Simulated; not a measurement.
# OCH3 on Ti(0001), fcc start, 2x2 cell: work function, bands and core levels, part 2 of 5

Wanted: core-level shifts and unfolded surface bands for OCH3 on Ti(0001), fcc start, 2x2 cell.

DFT, PBE, plane-wave PAW, default files, scalar-relativistic.

So far, work function, upper face (eV): step 2 (the clean face) 4.41.

### Step 3. Relaxing the atoms

System of this step: Ti16H3CO. The cell holds 21 atoms: 3 H, 1 C, 1 O and 16 Ti. Cell: a = 5.880 Å, b = 5.880 Å, c = 24.925 Å, α = 90.0°, β = 90.0°, γ = 60.0°. It derives from Ti. How the cell was made: adsorbate; added: OCH3; site: fcc; coverage 0.25 monolayer; cell: 2x2; on one face. Regions: ad, 5 atoms (3 H, 1 C and 1 O); L1, 4 atoms (4 Ti); L2, 4 atoms (4 Ti); L3, 4 atoms (4 Ti); rest, 4 atoms (4 Ti). Vacuum lies along c.

The cut or typed positions aren't at rest, and spectra shift with geometry, so the relaxation comes first. 8 atoms are held to stand for the bulk. A dipole correction cancels the field between unlike faces.

File input.yaml:

```yaml
crystal:
  lattice:
    - [5.88, 0.0, 0.0]
    - [2.94, 5.0922293743, 0.0]
    - [0.0, 0.0, 24.925]
  atoms:
    - { symbol: H, position: [0.34255464, 0.166666667, 0.699097292] }
    - { symbol: H, position: [0.992751558, 0.341442769, 0.699097292] }
    - { symbol: H, position: [0.169557871, 0.991890565, 0.699097292] }
    - { symbol: C, position: [0.167585072, 0.166666667, 0.683851555] }
    - { symbol: O, position: [0.168296027, 0.166666667, 0.626880642] }
    - { symbol: Ti, position: [0.0, 0.0, 0.580742227] }
    - { symbol: Ti, position: [0.5, 0.0, 0.580742227] }
    - { symbol: Ti, position: [0.0, 0.5, 0.580742227] }
    - { symbol: Ti, position: [0.5, 0.5, 0.580742227] }
    - { symbol: Ti, position: [0.833333333, 0.333333333, 0.487462387] }
    - { symbol: Ti, position: [0.333333333, 0.333333333, 0.487462387] }
    - { symbol: Ti, position: [0.833333333, 0.833333333, 0.487462387] }
    - { symbol: Ti, position: [0.333333333, 0.833333333, 0.487462387] }
    - { symbol: Ti, position: [0.0, 0.0, 0.394182548] }
    - { symbol: Ti, position: [0.5, 0.0, 0.394182548] }
    - { symbol: Ti, position: [0.0, 0.5, 0.394182548] }
    - { symbol: Ti, position: [0.5, 0.5, 0.394182548] }
    - { symbol: Ti, position: [0.833333333, 0.333333333, 0.300902708] }
    - { symbol: Ti, position: [0.333333333, 0.333333333, 0.300902708] }
    - { symbol: Ti, position: [0.833333333, 0.833333333, 0.300902708] }
    - { symbol: Ti, position: [0.333333333, 0.833333333, 0.300902708] }
kpoints:
  mp_grid: { grid: [6, 6, 1] }
scf:
  occupations: { method: fermi_dirac, width: 0.05 }
  n_extra_bands: 16
hamiltonian:
  xc: pbe
  pseudopotentials: { kind: paw }
output:
  forces: true
  write_potential: true
  volumetric_format: []
efield:
  axis: 3
  dipole_correction: true
relax:
  f_tol: 0.03
  max_steps: 45
  constraints: [{ sites: [13, 14, 15, 16, 17, 18, 19, 20] }]
```

Run with:

```sh
> dft run input.yaml --threads 8 --pin off --max-ram 20480MiB --backend cpu --events-out ev --progress --plain --runs-dir out
```

Numbers of over 12 decimals in the logs are rounded to 6 here.

Log:

```text
[...]
Crystal: 21 atoms, lattice volume = 746.312 Å³
Basis set: ecut = 420 eV, 14543 PW (Γ), exchange–correlation on 80×80×360 points (8 copies of the dense FFT grid, shifted against one another)
Bands: 119, of which v1, the nominal top of the filled ones, is band 103 counted from 1 (102 counted from 0)
Symmetry: 1 space group operations
[...]
k-points: 20 of 36 (time reversal used)
[...]
SCF iter   1: F=—  HF=-40855.875180 eV  |F-HF|=—  |Δ(HF+E_count)|=         —  Δρ=1.80e-2  dr2=5.29e1  ethr=1.77e-3  p=0.219 e·Å  D=5.31e-2 V/Å  ΔV_dip=-1.32 eV  dr2_dipole=2.55e1  V_vac-E_F(+/−)=2.93/4.26 eV  ⟨swp⟩=9.1  Hψ=11494  notcnv=0
[...]
SCF iter   7: F=-40855.471611 eV  HF=-40855.471617 eV  |F-HF|=5.84e-6  |Δ(HF+E_count)|=   1.16e-5  Δρ=2.64e-5  dr2=1.02e-5  ethr=1.10e-8  p=0.244 e·Å  D=5.92e-2 V/Å  ΔV_dip=-1.48 eV  dr2_dipole=9.40e-7  V_vac-E_F(+/−)=3.00/4.47 eV  ⟨swp⟩=13.1  Hψ=22194  notcnv=0
WARN: efield: at this solve's end the planar-averaged density reaches 1.12e-5 e/Å³ inside the ramp window [0.9099, 0.0901] (bound 1e-5 e/Å³); the window's nearer edge stands 5.25 Å from this solve's nearest atom along the axis. Its work functions, free energy, forces, stress, dipole, levels and responses can be off, and this figure does not tell by how much. A short vacuum, a low `basis.ecutwfc` or `basis.ecutrho_ratio` and negative occupations (`scf.occupations.method`) can put density there. See the manual's quickstart, § The vacuum guard
SCF 1 converged in 7 iterations: F = -40855.471611 eV  dr2 = 1.02e-5
  Residual-converged pass: ⟨swp⟩=1.1  Hψ=2468  notcnv=0  max |occ|·‖R‖ = 7.1e-9 eV (tolerance 1.0e-8 eV)  dr2=1.02e-5  dr2_onsite=4.09e-7  max |Δocc| = 4.1e-11
[...]
relax step   1: F+E_penalty+E_count = -40855.47161097 eV  Δ(F+E_penalty+E_count) = +0.000e0 eV  max|allowed force component| = 1.123e0 eV/Å  Δτ_max = 0.0000 Å  (7 SCF iters, dr2 threshold 2.25e-5 eV, accepted)
[...]
SCF iter   1: F=—  HF=-40856.086378 eV  |F-HF|=—  |Δ(HF+E_count)|=         —  Δρ=1.21e-2  dr2=1.06e1  ethr=3.10e-3  p=0.244 e·Å  D=5.92e-2 V/Å  ΔV_dip=-1.48 eV  dr2_dipole=2.13e0  V_vac-E_F(+/−)=3.01/4.48 eV  ⟨swp⟩=5.2  Hψ=5447  notcnv=0
[...]
SCF iter   6: F=-40855.749298 eV  HF=-40855.749311 eV  |F-HF|=1.33e-5  |Δ(HF+E_count)|=   4.68e-5  Δρ=6.13e-5  dr2=4.63e-5  ethr=3.85e-8  p=0.259 e·Å  D=6.29e-2 V/Å  ΔV_dip=-1.57 eV  dr2_dipole=3.58e-7  V_vac-E_F(+/−)=2.92/4.49 eV  ⟨swp⟩=14.1  Hψ=26259  notcnv=0
[...]
SCF 2 converged in 6 iterations: F = -40855.749298 eV  dr2 = 4.63e-5
[...]
relax step   2: F+E_penalty+E_count = -40855.74929799 eV  Δ(F+E_penalty+E_count) = -2.777e-1 eV  max|allowed force component| = 4.317e-1 eV/Å  Δτ_max = 0.1949 Å  (6 SCF iters, dr2 threshold 7.89e-5 eV, accepted)
[...]
SCF iter   6: F=-40855.775801 eV  HF=-40855.775809 eV  |F-HF|=8.56e-6  |Δ(HF+E_count)|=   7.27e-6  Δρ=2.46e-5  dr2=1.16e-5  ethr=5.68e-9  p=0.256 e·Å  D=6.19e-2 V/Å  ΔV_dip=-1.54 eV  dr2_dipole=6.28e-7  V_vac-E_F(+/−)=2.94/4.49 eV  ⟨swp⟩=14.1  Hψ=23323  notcnv=0
[...]
SCF 3 converged in 6 iterations: F = -40855.775801 eV  dr2 = 1.16e-5
[...]
relax step   3: F+E_penalty+E_count = -40855.77580093 eV  Δ(F+E_penalty+E_count) = -2.650e-2 eV  max|allowed force component| = 2.242e-1 eV/Å  Δτ_max = 0.0665 Å  (6 SCF iters, dr2 threshold 1.16e-5 eV, accepted)
[... from here on, the SCF cycles and remarks between the steps are left out ...]
relax step   4: F+E_penalty+E_count = -40855.78093387 eV  Δ(F+E_penalty+E_count) = -5.133e-3 eV  max|allowed force component| = 1.097e-1 eV/Å  Δτ_max = 0.1499 Å  (6 SCF iters, dr2 threshold 7.42e-6 eV, accepted)
relax step   5: F+E_penalty+E_count = -40855.76695883 eV  Δ(F+E_penalty+E_count) = +1.398e-2 eV  max|allowed force component| = 5.417e-1 eV/Å  Δτ_max = 0.1889 Å  (6 SCF iters, dr2 threshold 2.88e-6 eV, rejected (line search))
relax step   6: F+E_penalty+E_count = -40855.78237280 eV  Δ(F+E_penalty+E_count) = -1.439e-3 eV  max|allowed force component| = 1.195e-1 eV/Å  Δτ_max = 0.0595 Å  (7 SCF iters, accepted)
relax step   7: F+E_penalty+E_count = -40855.78400823 eV  Δ(F+E_penalty+E_count) = -1.635e-3 eV  max|allowed force component| = 2.028e-2 eV/Å  Δτ_max = 0.0588 Å  (5 SCF iters, dr2 threshold 3.42e-6 eV, accepted)
relax step   8: F+E_penalty+E_count = -40855.78400927 eV  Δ(F+E_penalty+E_count) = -1.044e-6 eV  max|allowed force component| = 1.962e-2 eV/Å  Δτ_max = 0.0000 Å  (3 SCF iters, accepted)
relax step   9: F+E_penalty+E_count = -40855.77615845 eV  Δ(F+E_penalty+E_count) = +7.851e-3 eV  max|allowed force component| = 4.052e-1 eV/Å  Δτ_max = 0.1467 Å  (7 SCF iters, rejected (line search))
relax step  10: F+E_penalty+E_count = -40855.78440501 eV  Δ(F+E_penalty+E_count) = -3.957e-4 eV  max|allowed force component| = 1.133e-2 eV/Å  Δτ_max = 0.0252 Å  (7 SCF iters, accepted)
relax step  11: F+E_penalty+E_count = -40855.78483165 eV  Δ(F+E_penalty+E_count) = -4.266e-4 eV  max|allowed force component| = 9.440e-2 eV/Å  Δτ_max = 0.0731 Å  (6 SCF iters, accepted)
relax step  12: F+E_penalty+E_count = -40855.78538545 eV  Δ(F+E_penalty+E_count) = -5.538e-4 eV  max|allowed force component| = 3.793e-2 eV/Å  Δτ_max = 0.0137 Å  (5 SCF iters, dr2 threshold 2.97e-6 eV, accepted)
relax step  13: F+E_penalty+E_count = -40855.78569810 eV  Δ(F+E_penalty+E_count) = -3.126e-4 eV  max|allowed force component| = 2.793e-3 eV/Å  Δτ_max = 0.0260 Å  (6 SCF iters, accepted)
relax step  14: F+E_penalty+E_count = -40855.78596294 eV  Δ(F+E_penalty+E_count) = -2.648e-4 eV  max|allowed force component| = 3.556e-2 eV/Å  Δτ_max = 0.0595 Å  (6 SCF iters, accepted)
SCF iter   1: F=—  HF=-40855.786160 eV  |F-HF|=—  |Δ(HF+E_count)|=         —  Δρ=1.44e-3  dr2=8.24e-3  ethr=2.58e-5  p=0.256 e·Å  D=6.20e-2 V/Å  ΔV_dip=-1.55 eV  dr2_dipole=5.02e-4  V_vac-E_F(+/−)=2.94/4.49 eV  ⟨swp⟩=3.0  Hψ=4091  notcnv=0
[...]
SCF iter   6: F=-40855.786061 eV  HF=-40855.786061 eV  |F-HF|=1.16e-8  |Δ(HF+E_count)|=   1.37e-8  Δρ=1.13e-6  dr2=2.67e-8  ethr=4.88e-11  p=0.256 e·Å  D=6.21e-2 V/Å  ΔV_dip=-1.55 eV  dr2_dipole=1.59e-9  V_vac-E_F(+/−)=2.94/4.49 eV  ⟨swp⟩=10.8  Hψ=15652  notcnv=0
[...]
SCF 15 converged in 6 iterations: F = -40855.786061 eV  dr2 = 2.67e-8
relax step  15: F+E_penalty+E_count = -40855.78606080 eV  Δ(F+E_penalty+E_count) = -9.786e-5 eV  max|allowed force component| = 2.939e-2 eV/Å  Δτ_max = 0.0355 Å  (6 SCF iters, accepted)
NSCF: frozen V_eff on 20 k-points
[...]
SCF converged after 6 iterations
Free energy (F): -40855.786061 eV
[...]
Internal energy: -40855.531283 eV  (E = F + TS)
E sigma→0 (E₀):  -40855.658672 eV
Entropy (-TS):   -0.254778 eV (-12.132 meV/atom)
Fermi energy:    3.134780 eV
Dipole field:    D = 0.062079 V/Å  (p = 0.256039 e·Å, saw-weighted, corrected)
Work function:   Φ+ = 2.9395 eV   Φ− = 4.4867 eV
[...]
Vacuum region:   at the solve's end the planar-averaged density reaches 1.00e-5 e/Å³ inside the ramp window [0.9099, 0.0901] (bound 1e-5 e/Å³), and -3.54e-6 e/Å³ on another of its planes
[...]
--- Forces (eV/Å), atoms counted from 1 ---
  atom   1  H     -0.02553230     0.01378502    -0.00725190
  atom   2  H      0.00058196    -0.02938726    -0.00762139
  atom   3  H      0.02475721     0.01504763    -0.00724255
  atom   4  C      0.00016771     0.00041236     0.02074303
  atom   5  O      0.00097584    -0.00010329     0.00698967
  atom   6  Ti    -0.00381435    -0.00059182    -0.00093064
  atom   7  Ti     0.00595852    -0.00399474     0.00039015
  atom   8  Ti    -0.00101441     0.00400955    -0.00034758
  atom   9  Ti    -0.00161675     0.00064430    -0.00117581
  atom  10  Ti    -0.00172455     0.00066176     0.00155907
  atom  11  Ti     0.00291268     0.00210882     0.00074013
  atom  12  Ti    -0.00095148     0.00060081     0.00099868
  atom  13  Ti    -0.00057441    -0.00322252     0.00107487
  atom  14  Ti     0.00937508     0.00529861    -0.60990783
  atom  15  Ti    -0.00908258     0.00541512    -0.60986494
  atom  16  Ti    -0.00025803    -0.01074145    -0.60989582
  atom  17  Ti    -0.00018697     0.00007048    -0.59613075
  atom  18  Ti    -0.02753790     0.01591480     0.61159716
  atom  19  Ti     0.02757533     0.01587408     0.61164738
  atom  20  Ti     0.00000786     0.00000672     0.58284748
  atom  21  Ti    -0.00001193    -0.03181373     0.61164370
  max |Σ_I F_I| component: 1.38e-4 eV/Å
--- Band table (eV; the first three rows and the last of 20) ---
  k-point 0: bands = [... 99 lower, 3.2400, 3.3362, 3.5336, 3.5851, 3.5870, 3.5871, 3.7940, 3.7941, ... 12 higher]
  k-point 1: bands = [... 99 lower, 3.2371, 3.2890, 3.3475, 3.4376, 3.4566, 3.4830, 3.6326, 3.6903, ... 12 higher]
  k-point 2: bands = [... 99 lower, 3.0247, 3.1064, 3.1581, 3.1629, 3.2177, 3.2784, 3.3487, 3.4068, ... 12 higher]
  k-point 19: bands = [... 99 lower, 2.8227, 2.8234, 2.8392, 3.0043, 3.0304, 3.1297, 3.1660, 3.2649, ... 12 higher]
--- Relaxed structure (15 steps of the walk, 13 accepted, 0 SCFs on fresh bases) ---
  F+E_penalty+E_count = -40855.78606080 eV   max|allowed force component| = 2.939e-2 eV/Å
  atoms:
    - { symbol: H, position: [0.370817, 0.066857, 0.701152] }
    - { symbol: H, position: [1.062317, 0.370850, 0.701163] }
    - { symbol: H, position: [0.066821, 1.062347, 0.701168] }
    - { symbol: C, position: [0.166636, 0.166685, 0.686665] }
    - { symbol: O, position: [0.166580, 0.166692, 0.628685] }
    - { symbol: Ti, position: [-0.00203387, -0.00209458, 0.580161] }
    - { symbol: Ti, position: [0.503999, -0.00197418, 0.580154] }
    - { symbol: Ti, position: [-0.00207548, 0.504105, 0.580159] }
    - { symbol: Ti, position: [0.500031, 0.499985, 0.574085] }
    - { symbol: Ti, position: [0.839276, 0.330347, 0.491139] }
    - { symbol: Ti, position: [0.330331, 0.330364, 0.491142] }
    - { symbol: Ti, position: [0.833348, 0.833323, 0.490933] }
    - { symbol: Ti, position: [0.330376, 0.839296, 0.491141] }
    - { symbol: Ti, position: [0.0, 0.0, 0.394183] }
    - { symbol: Ti, position: [0.500000, 0.0, 0.394183] }
    - { symbol: Ti, position: [5.551115123125783e-17, 0.5, 0.394183] }
    - { symbol: Ti, position: [0.500000, 0.5, 0.394183] }
    - { symbol: Ti, position: [0.833333, 0.333333333, 0.300903] }
    - { symbol: Ti, position: [0.333333, 0.333333333, 0.300903] }
    - { symbol: Ti, position: [0.833333, 0.833333, 0.300903] }
    - { symbol: Ti, position: [0.333333333, 0.833333, 0.300903] }
```

Run time: 10 min. Hardware: 8 threads of Arm Neoverse N1, shared host; peak memory 3.9 GiB; 80 min of CPU time.

This run has no spin polarisation although its electron count is odd.

Relaxation path:

```tsv
step	energy less that of the first step (eV)	largest force component (eV/Å)
1	0.0000	1.1234
2	-0.2777	0.4317
3	-0.3042	0.2242
4	-0.3093	0.1097
5	-0.2953	0.5417
6	-0.3108	0.1195
7	-0.3124	0.0203
8	-0.3124	0.0196
9	-0.3045	0.4052
10	-0.3128	0.0113
11	-0.3132	0.0944
12	-0.3138	0.0379
13	-0.3141	0.0028
14	-0.3144	0.0356
15	-0.3144	0.0294
```

Relaxation steps 5, 9 were tried and not accepted.

The atoms that moved most (Å):

```tsv
atom	dx	dy	dz	length
H3	-0.397	0.359	0.052	0.538
H1	-0.127	-0.508	0.051	0.526
H2	0.496	0.150	0.051	0.520
Ti9	0.000	0.000	-0.166	0.166
Ti11	-0.026	-0.015	0.092	0.097
Ti13	0.000	0.030	0.092	0.097
Ti10	0.026	-0.015	0.092	0.097
Ti12	0.000	0.000	0.086	0.086
```

Final coordinates:

```cif
data_structure
_symmetry_space_group_name_H-M 'P 1'
_symmetry_Int_Tables_number 1
_cell_length_a 5.8800
_cell_length_b 5.8800
_cell_length_c 24.9250
_cell_angle_alpha 90.000
_cell_angle_beta 90.000
_cell_angle_gamma 60.000
_cell_volume 746.31
loop_
_atom_site_label
_atom_site_type_symbol
_atom_site_fract_x
_atom_site_fract_y
_atom_site_fract_z
_atom_site_occupancy
H1 H 0.37082 0.06686 0.70115 1
H2 H 0.06232 0.37085 0.70116 1
H3 H 0.06682 0.06235 0.70117 1
C4 C 0.16664 0.16668 0.68667 1
O5 O 0.16658 0.16669 0.62869 1
Ti6 Ti 0.99797 0.99791 0.58016 1
Ti7 Ti 0.50400 0.99803 0.58015 1
Ti8 Ti 0.99792 0.50410 0.58016 1
Ti9 Ti 0.50003 0.49998 0.57408 1
Ti10 Ti 0.83928 0.33035 0.49114 1
Ti11 Ti 0.33033 0.33036 0.49114 1
Ti12 Ti 0.83335 0.83332 0.49093 1
Ti13 Ti 0.33038 0.83930 0.49114 1
Ti14 Ti 0.00000 0.00000 0.39418 1
Ti15 Ti 0.50000 0.00000 0.39418 1
Ti16 Ti 0.00000 0.50000 0.39418 1
Ti17 Ti 0.50000 0.50000 0.39418 1
Ti18 Ti 0.83333 0.33333 0.30090 1
Ti19 Ti 0.33333 0.33333 0.30090 1
Ti20 Ti 0.83333 0.83333 0.30090 1
Ti21 Ti 0.33333 0.83333 0.30090 1
```

This step gave:

| Quantity | Value |
| --- | --- |
| free energy | -40855.7861 eV |
| energy at zero smearing | -40855.6587 eV |
| smearing term TS | 0.2548 eV |
| Fermi energy | 3.135 eV |
| symmetry operations | 1 |
| work function, upper face | 2.940 eV |
| work function, lower face | 4.486 eV |

The relaxation ends 15 meV an atom lower, with a largest force component of 0.029 eV/Å on the free atoms. Between step 2 and this run (21 atoms) the value for the work function, upper face moves from 4.41 eV to 2.94 eV (-33 %).

[end of part 2 of 5]

[Logs are printed without paths, hosts, clocks, repeated set-up lines and the standing remarks that a program may print on its own settings, such as how far it seeks lower states.]

[Hosts, paths, dates, database ids (printed as entryN), source tags and the programs' standing remarks are cut or masked in the printed files.]

[Maps of the electrostatic potential energy from the program leave out the sawtooth potential of an applied field or a dipole correction, so their vacuum need not be flat; work functions include it.]
